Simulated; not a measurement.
# λ, α²F and ρ(T) of Rh (Fm-3m), part 2 of 3

How good a conductor is Rh (Fm-3m) when only phonons scatter, and how much computing does the answer need?

DFT PBE, scalar-relativistic, plane waves, PAW.

So far. Step 2 (Rough relaxation): The largest force is now zero by symmetry and the largest stress component 0.36 GPa. Step 3 (Relaxation): The largest force is now zero by symmetry and the largest stress component 0.0075 GPa, small enough for phonons. The relaxed cell has a = 3.830 Å (conventional setting).

## Step 4: Phonons: q 2×2×2, k 8×8×8

Before any scattering is computed, the phonons show whether the structure is a minimum.

input.yaml

```yaml
crystal:
  lattice:
    - [0.0, 1.9151674341, 1.9151674341]
    - [1.9151674341, 0.0, 1.9151674341]
    - [1.9151674341, 1.9151674341, 0.0]
  atoms:
    - { symbol: Rh, position: [0.0, 0.0, 0.0] }
kpoints:
  mp_grid: { grid: [8, 8, 8] }
hamiltonian:
  xc: pbe
scf:
  occupations: { method: methfessel_paxton, width: 0.2 }
output:
  eigenvalues: true
phonons:
  method: dfpt
  qmesh: [2, 2, 2]
  temperatures: { t_max: 1000, t_step: 50 }
  qpath:
    path:
      - [[0.0, 0.0, 0.0], [0.5, 0.0, 0.5], [0.625, 0.25, 0.625]]
      - [[0.375, 0.375, 0.75], [0.0, 0.0, 0.0], [0.5, 0.5, 0.5], [0.5, 0.25, 0.75], [0.5, 0.0, 0.5]]
    npoints: 10
```

On the command line:

```bash
$ dft run input.yaml --threads 4 --pin off --max-ram 10240MiB --backend cpu --events-out ev --progress --plain --runs-dir out
```

Numbers of over 12 decimals in the logs are rounded to 6 here.

The log of the run:

```text
[...]
Crystal: 1 atoms, lattice volume = 14.049 Å³
Basis set: ecut = 420 eV, 283 PW (Γ), exchange–correlation on 40×40×40 points (8 copies of the dense FFT grid, shifted against one another)
Bands: 13, of which v1, the nominal top of the filled ones, is band 9 counted from 1 (8 counted from 0)
Symmetry: 48 space group operations
k-points: 29 of 512
[...]
SCF iter   1: F=—  HF=-6402.858835 eV  |F-HF|=—  |Δ(HF+E_count)|=         —  Δρ=6.81e-3  dr2=2.11e-3  ethr=1.77e-3  ⟨swp⟩=4.7  Hψ=2004  notcnv=0
[...]
SCF iter   7: F=-6402.858585 eV  HF=-6402.858585 eV  |F-HF|=0.00e0  |Δ(HF+E_count)|=  1.29e-10  S|Δr|=    0.00e0  Δρ=2.66e-7  dr2=2.38e-12  ethr=1.00e-12  ⟨swp⟩=5.9  Hψ=1577  notcnv=0
SCF 1 converged in 7 iterations: F = -6402.858585 eV  dr2 = 2.38e-12
[...]
NSCF: frozen V_eff on 29 k-points
[...]
DFPT response loops at q = (0, 0, 0) (fractional): preconditioner auto → Kerker (q_TF=auto, 2.816 Å⁻¹) (partly filled bands, converged f_vac=0.000); β = 1.00, the filter's whole step (`scf.mixing.beta` (0.50) is not read by the response loops under this deck's `scf.mixing.preconditioner`; to damp them name `kerker` or `kerker_dos`, under which they read `scf.mixing.beta`, and type it under 1.00, their step now; both keys bind the ground state too); Broyden in place of MSR1
[...]
SCF converged after 7 iterations
Stability not checked: this state was not tested for a lower state beside it, because cold or Methfessel-Paxton smearing, or corrected tetrahedra, fill the levels in a way that the test cannot read (fill_not_monotonic; see scf.lower_state_search)
Free energy (F): -6402.858585 eV
[...]
Internal energy: -6402.853985 eV  (E = F + TS)
E sigma→0 (E₀):  -6402.857435 eV
Entropy (-TS):   -0.004600 eV (-4.600 meV/atom)
Fermi energy:    21.816282 eV
[...]
--- Band table (eV; the first three rows and the last of 29) ---
  k-point 0: bands = [... 5 lower, 18.8177, 18.8177, 18.8177, 20.8424, 20.8424, 37.5930, 42.8247, 42.8247]
  k-point 1: bands = [... 5 lower, 18.5924, 19.0268, 19.0268, 20.7480, 20.7480, 38.3598, 40.3971, 43.6770]
  k-point 2: bands = [... 5 lower, 18.6860, 19.1702, 19.1702, 21.0039, 21.0039, 36.6634, 39.0860, 45.6801]
  k-point 28: bands = [... 5 lower, 18.1111, 18.1111, 20.6436, 22.7562, 31.2504, 31.2504, 32.8148, 34.2377]
--- Phonons (Γ-DFPT): 1 representative perturbation + reference (Σ response iterations 3) ---
  ASR residual: 9.203e-5 → 0.000e0 eV/Å²; symmetrization residual: 5.457e-12 eV/Å²
  ASR residual per site (eV/Å²): 9.20e-5
  Γ frequencies (cm⁻¹): 0.00 0.00 0.00
--- Phonons (arbitrary-q DFPT): 3 irreducible q on the 2×2×2 mesh ---
  q = [0.0000, 0.0000, 0.0000] (star 1, of the zone-centre solve; hermiticity 1.08e-9, symmetrization 5.93e-8): -0.00 0.00 0.00
  q = [0.0000, 0.0000, -0.5000] (star 4, 1 solved perturbation on 150 of 512 k-point pairs; hermiticity 3.91e-8, symmetrization 1.95e-8): 120.52 120.52 223.04
  q = [0.0000, -0.5000, -0.5000] (star 3, 2 solved perturbations in 154 linear systems a pass and spin channel, the states on 95 of 512 k-point pairs; hermiticity 2.62e-13, symmetrization 1.77e-13): 168.77 168.77 181.86
  sum rule: each row above includes the acoustic sum rule's correction from the zone centre's row sums; it moved no ω² by more than (0.49 cm⁻¹)²
  mesh force constants: q→R imaginary residual 0.00e0; ASR residual 9.203e-5 → 0.000e0 eV/Å²; symmetrization residual 8.882e-15 eV/Å²
  interpolated dispersion: 62 rows × 3 modes
  density of states and harmonic sums: on the 28×28×28 q-mesh, interpolated from the force constants of a 2×2×2 supercell (no non-analytic term)
  largest difference from the sums on the solved wave vectors: F 6.79e-2 eV, S 1.00e-4 and C_V 3.23e-5 eV/K
  zero-point energy: 0.028232 eV/cell   skipped modes (ω ≤ 0): 3   left out of the sums: 4.56e-5 of the cell's modes: C_V's classical limit lies that fraction below 3 k_B per atom; for a crystal, a wire or a layer, F and S can be off by more, and a phonons.interpolated_qmesh denser along its periods is the remedy for the sampling
```

Elapsed: 2.1 s, on 4 threads of Intel Xeon Platinum 8488C (Sapphire Rapids), shared host; peak memory 0.46 GiB; 6.5 s of CPU time.

Reading the cycles: dr2 is the Hartree energy of the density residual (eV), the measure of convergence; HF is the Harris–Foulkes estimate of the energy, which meets the free energy F at convergence.

Numbers from this step:

| Item | Value |
| --- | --- |
| zero point energy | 0.02823 eV/cell |
| share of imaginary modes in the plain interpolation between solved wavevectors | 0 |
| highest frequency, solved or plainly interpolated | 223.0 cm⁻¹ |
| Debye temperature (second moment) | 290 K |

Solved on the 2×2×2 mesh alone; all other wavevectors are interpolated. The phonon branches at the labelled points (cm⁻¹):

```csv
point,branch 1,branch 2,branch 3
Γ,0,0,0
halfway,124,124,133
X,169,169,182
halfway,165,175,182
U,154,180,189
jump to K,154,180,189
halfway,89,132,167
Γ,0,0,0
halfway,85,85,158
L,120,120,223
halfway,139,153,209
W,172,179,179
halfway,171,173,182
X,169,169,182
```

The phonon branches as a text plot (rows in cm⁻¹):

```
    218 |                                       ******
    209 |                                      *      *
    200 |                   *                 *        **
    190 |                *** **
    181 |           ********   *             *           ********
    172 |         ** ***    *   *                       *********
    163 |        ****  **    **                        *
    153 |       **       **    *            *         * *
    144 |       *          *     *                   * *
    135 |      *            *   *          *        ***
    125 |      *                                  ***
    116 |    **              **   **           ***
    107 |    **                * *            *
     98 |                                 *  *
     88 |   *                   * **        *
     79 |   *                       *
     70 |                        *       * *
     60 |  *                        *
     51 |                         **      *
     42 |                            *   *
     33 | *                         **  *
     23 |                               *
     14 |                            *
      5 |*                            **
         Γ           X  U|K            Γ         L        W     X
```

Lowest modes at the softest wavevector of the mesh. Modes at q = (0.000, 0.500, 0.000):

```csv
mode,frequency (cm⁻¹)
1,120.5
2,120.5
3,223.0
```

Displacements in mode 2 (120.5 cm⁻¹), the largest set to 1, in the home cell:
```
Rh1 -0.99  0.01  1.00
```

Displacements in mode 3 (223.0 cm⁻¹), the largest set to 1, in the home cell:
```
Rh1  1.00 -1.00  1.00
```

Among the solved wavevectors the lowest mode, translations apart, is 120 cm⁻¹, so these are real on this k mesh.

## Step 5: Electron–phonon run: q 2×2×2, k 8×8×8, scattering 12×12×12

The cheapest meshes give a first estimate and the cost of a run.

Changes to input.yaml since step 4:

```diff
@@ -24 +24,6 @@
     npoints: 10
+  electrical_resistivity:
+    mesh: [12, 12, 12]
+    temperatures: [20.0, 50.0, 80.0, 100.0, 150.0, 200.0, 273.0, 300.0, 400.0, 500.0, 600.0, 800.0]
+  superconductivity: { mesh: [12, 12, 12], eliashberg_equations: false }
+  electron_occupations: "off"
```

The log of the run:

```text
[...]
Crystal: 1 atoms, lattice volume = 14.049 Å³
Basis set: ecut = 420 eV, 283 PW (Γ), exchange–correlation on 40×40×40 points (8 copies of the dense FFT grid, shifted against one another)
Bands: 13, of which v1, the nominal top of the filled ones, is band 9 counted from 1 (8 counted from 0)
Symmetry: 48 space group operations
k-points: 29 of 512
[...]
SCF iter   1: F=—  HF=-6402.858835 eV  |F-HF|=—  |Δ(HF+E_count)|=         —  Δρ=6.81e-3  dr2=2.11e-3  ethr=1.77e-3  ⟨swp⟩=4.7  Hψ=2004  notcnv=0
[...]
SCF iter   7: F=-6402.858585 eV  HF=-6402.858585 eV  |F-HF|=0.00e0  |Δ(HF+E_count)|=  1.29e-10  S|Δr|=    0.00e0  Δρ=2.66e-7  dr2=2.38e-12  ethr=1.00e-12  ⟨swp⟩=5.9  Hψ=1577  notcnv=0
SCF 1 converged in 7 iterations: F = -6402.858585 eV  dr2 = 2.38e-12
[...]
SCF iter   1: F=—  HF=-6402.858835 eV  |F-HF|=—  |Δ(HF+E_count)|=         —  Δρ=6.81e-3  dr2=2.11e-3  ethr=1.77e-3  ⟨swp⟩=4.7  Hψ=2004  notcnv=0
[...]
SCF iter   7: F=-6402.858585 eV  HF=-6402.858585 eV  |F-HF|=1.82e-12  |Δ(HF+E_count)|=  1.29e-10  S|Δr|=    0.00e0  Δρ=2.64e-7  dr2=2.36e-12  ethr=1.00e-12  ⟨swp⟩=3.0  Hψ=998  notcnv=0
SCF 2 converged in 7 iterations: F = -6402.858585 eV  dr2 = 2.36e-12
[...]
SCF converged after 7 iterations
[...]
Free energy (F): -6402.858585 eV
[...]
Internal energy: -6402.853985 eV  (E = F + TS)
E sigma→0 (E₀):  -6402.857435 eV
Entropy (-TS):   -0.004600 eV (-4.600 meV/atom)
Fermi energy:    21.816282 eV
[...]
--- Band table (eV; the first three rows and the last of 29) ---
  k-point 0: bands = [... 5 lower, 18.8177, 18.8177, 18.8177, 20.8424, 20.8424, 37.5930, 42.8247, 42.8247]
  k-point 1: bands = [... 5 lower, 18.5924, 19.0268, 19.0268, 20.7480, 20.7480, 38.3598, 40.3971, 43.6770]
  k-point 2: bands = [... 5 lower, 18.6860, 19.1702, 19.1702, 21.0039, 21.0039, 36.6634, 39.0860, 45.6801]
  k-point 28: bands = [... 5 lower, 18.1111, 18.1111, 20.6436, 22.7562, 31.2504, 31.2504, 32.8148, 34.2377]
[...]
ASR residual: 9.462e-5 → 0.000e0 eV/Å²; symmetrization residual: 5.457e-12 eV/Å²
  ASR residual per site (eV/Å²): 9.46e-5
  Γ frequencies (cm⁻¹): 0.00 0.00 0.00
--- Phonons (arbitrary-q DFPT): 3 irreducible q on the 2×2×2 mesh ---
[...]
interpolated dispersion: 62 rows × 3 modes
[...]
--- Electrical resistivity: potentials and phonons of a 2×2×2 supercell ---
  scattering by harmonic phonons alone, with no dipole-dipole term; scattering by other electrons, impurities, surfaces and spin disorder is left out, and so is spin–orbit coupling
  the resistivity is that of a variational response, whose dependence on the energy is improved iteratively
  at the Fermi level of each mesh (of a tensor a third of its trace):
           mesh   spin    states/(eV spin)  plasma energy (eV)         λ      λ_tr    ħω_log (meV)
       12×12×12                     0.6725              9.1793    0.5408    0.6142          18.371
          6×6×6                     0.7057              9.3159    0.6449    0.7809          18.843
          3×3×3                     1.9485             13.4195    2.0550    2.5912          19.025
  resistivity on the deck's mesh, µΩ·cm:
     T (K)       trace/3  mesh converged            xx            yy            zz    lowest order   relaxation time
     20.00     2.7017e-3              no     2.7017e-3     2.7017e-3     2.7017e-3       6.0268e-3         3.7812e-3
     50.00     2.5131e-1              no     2.5131e-1     2.5131e-1     2.5131e-1       3.8217e-1         2.5780e-1
     80.00      1.0662e0              no      1.0662e0      1.0662e0      1.0662e0        1.2867e0          1.0384e0
    100.00      1.7446e0              no      1.7446e0      1.7446e0      1.7446e0        1.9683e0          1.6764e0
    150.00      3.4382e0              no      3.4382e0      3.4382e0      3.4382e0        3.6594e0          3.2709e0
    200.00      5.0308e0              no      5.0308e0      5.0308e0      5.0308e0        5.2818e0          4.7766e0
    273.00      7.2433e0              no      7.2433e0      7.2433e0      7.2433e0        7.5664e0          6.8718e0
    300.00      8.0426e0              no      8.0426e0      8.0426e0      8.0426e0        8.3960e0          7.6291e0
    400.00      1.0956e1              no      1.0956e1      1.0956e1      1.0956e1        1.1427e1          1.0390e1
    500.00      1.3832e1              no      1.3832e1      1.3832e1      1.3832e1        1.4424e1          1.3114e1
    600.00      1.6694e1              no      1.6694e1      1.6694e1      1.6694e1        1.7410e1          1.5826e1
    800.00      2.2428e1              no      2.2428e1      2.2428e1      2.2428e1        2.3402e1          2.1258e1
  mean free path at 20 K (of a tensor a third of its trace): 16671 nm by what each carries, 13512 by the Fermi surface alone
  Hall coefficient in a weak field at 20 K (a third of the trace): (none: it, or that of a finer mesh, parts from a neighbouring mesh's by over half of the finer one's) (as a tensor it moves by 121.5 % between the two finest meshes); by each state's relaxation time: 3.090e-11 m³/C; by a constant relaxation time: 6.700e-11 m³/C
[...]
the resistivity times a path that all electrons share, by the Fermi surface of the deck's mesh alone (a third of the trace): 3.651e-16 Ω·m²
  not converged in the mesh (λ; λ_tr; the resistivity at 20 K by 7.50 %; the resistivity at 50 K by 9.17 %; the resistivity at 80 K by 16.33 %; the resistivity at 100 K by 18.94 %; the resistivity at 150 K by 21.46 %; the resistivity at 200 K by 22.14 %; the resistivity at 273 K by 22.39 %; the resistivity at 300 K by 22.41 %; the resistivity at 400 K by 22.31 %; the resistivity at 500 K by 22.12 %; the resistivity a [...]
  vibrations of 8 cells: unjudged by the run; compare a larger repeat
  the changes of the potential over all sites missed a rigid shift's by 0.00 % (the site terms' by 0.13 %)
  between the force constants' wavevectors the phonons are obtained by Fourier interpolation alone: phonons.electron_occupations is off
--- Superconductivity: potentials and phonons of a 2×2×2 supercell ---
  pairing by harmonic phonons, in the closed forms alone; spin fluctuations are left out, and so is spin–orbit coupling
           mesh         λ    ħω_log (meV)  μ* declared at (meV)
       12×12×12    0.5408          18.371               19.346
          6×6×6    0.6449          18.843               19.780
          3×3×3    2.0550          19.025               19.833
  λ by the species' shares of the modes' patterns: Rh 0.5408
  transition temperature on the deck's mesh (K), isotropic and anisotropic, restricted to the Fermi surface (FSR) and over the full bandwidth (FBW), and the last with the density of states resolved in a narrower window:
        μ*   McMillan   Allen–Dynes      iso. FSR      iso. FBW    aniso. FSR    aniso. FBW  narrow window
      0.08      4.426         4.534             -             -             -             -              -
      0.10      3.474         3.552             -             -             -             -              -
      0.12      2.636         2.690             -             -             -             -              -
      0.13      2.262         2.306             -             -             -             -              -
      0.14      1.918         1.955             -             -             -             -              -
      0.16      1.326         1.349             -             -             -             -              -
      0.20      0.510         0.518             -             -             -             -              -
  not judged without the Eliashberg equations: between neighbouring meshes, the two finest first, λ moves by 19.26 % and 218.64 %
  vibrations of 8 cells: unjudged by the run; compare a larger repeat
[...]
```

It took 22 s on 4 threads; peak memory 0.62 GiB; 77 s of CPU time.

Numbers from this step:

```yaml
resistivity_at_300_k: 8.043 μΩ cm
coupling_constant_lambda: 0.5408
density_of_states_at_the_fermi_level: 0.6725 states/eV a spin and cell
log_mean_phonon_energy_omega_log: 18.37 meV
transport_coupling_constant_lambda_tr: 0.6142, 0.6142, 0.6142 (xx, yy, zz)
drude_plasma_energy: 9.179, 9.179, 9.179 eV (xx, yy, zz)
resistivity_times_mean_free_path: 3.651, 3.651, 3.651 × 10⁻¹⁶ Ω m² (xx, yy, zz)
second_moment_phonon_energy_omega: 19.35 meV
coupling_lambda_by_branch: 0.192, 0.186, 0.163 (branches by rank of frequency)
```

The Eliashberg function α²F by phonon energy; read off at these points:

```csv
phonon energy (meV),α²F,α²F tr
2.0,0,0
3.0,2.0e-4,1.0e-4
4.0,6.0e-4,3.0e-4
5.0,0.00189,0.00113
6.0,0.00364,0.00251
7.0,0.00681,0.00484
8.0,0.0113,0.00858
9.0,0.0177,0.0145
10.0,0.0266,0.0234
11.0,0.0426,0.0405
12.0,0.0662,0.0670
13.0,0.0996,0.107
14.0,0.153,0.172
15.0,0.254,0.282
16.0,0.311,0.343
17.0,0.373,0.416
18.0,0.424,0.485
19.0,0.492,0.568
20.0,0.577,0.655
20.2,0.589,0.663
20.4,0.594,0.660
21.0,0.551,0.600
22.0,0.354,0.419
23.0,0.384,0.481
24.0,0.435,0.558
24.3,0.468,0.600
25.0,0.301,0.380
26.0,0.172,0.209
27.0,0.0707,0.0768
```

Resistivity, by row:

```csv
T (K),ρ_xx (μΩ cm),ρ_yy,ρ_zz,"ρ by Ziman's lowest order, mean","ρ by relaxation times, mean",within 2 % of the coarser mesh
20,0.002702,0.002702,0.002702,0.006027,0.003781,no
50,0.2513,0.2513,0.2513,0.3822,0.2578,no
80,1.066,1.066,1.066,1.287,1.038,no
100,1.745,1.745,1.745,1.968,1.676,no
150,3.438,3.438,3.438,3.659,3.271,no
200,5.031,5.031,5.031,5.282,4.777,no
273,7.243,7.243,7.243,7.566,6.872,no
300,8.043,8.043,8.043,8.396,7.629,no
400,10.96,10.96,10.96,11.43,10.39,no
500,13.83,13.83,13.83,14.42,13.11,no
600,16.69,16.69,16.69,17.41,15.83,no
800,22.43,22.43,22.43,23.4,21.26,no
```

By its own test the run is not converged in the mesh. λ = 0.541 and 8.04 μΩ cm at 300 K. The run's own test puts 22 % between its two finest meshes on the component of the resistivity at 300 K that moves most, so it is not converged. By the run's own test λ moves by 19 % between its two finest scattering meshes.

[end of part 2 of 3]

[Logs are printed without paths, hosts, clocks, repeated set-up lines and the standing remarks that a program may print on its own settings, such as how far it seeks lower states.]

[Hosts, paths, dates, database ids (printed as entryN), source tags and the programs' standing remarks are cut or masked in the printed files.]
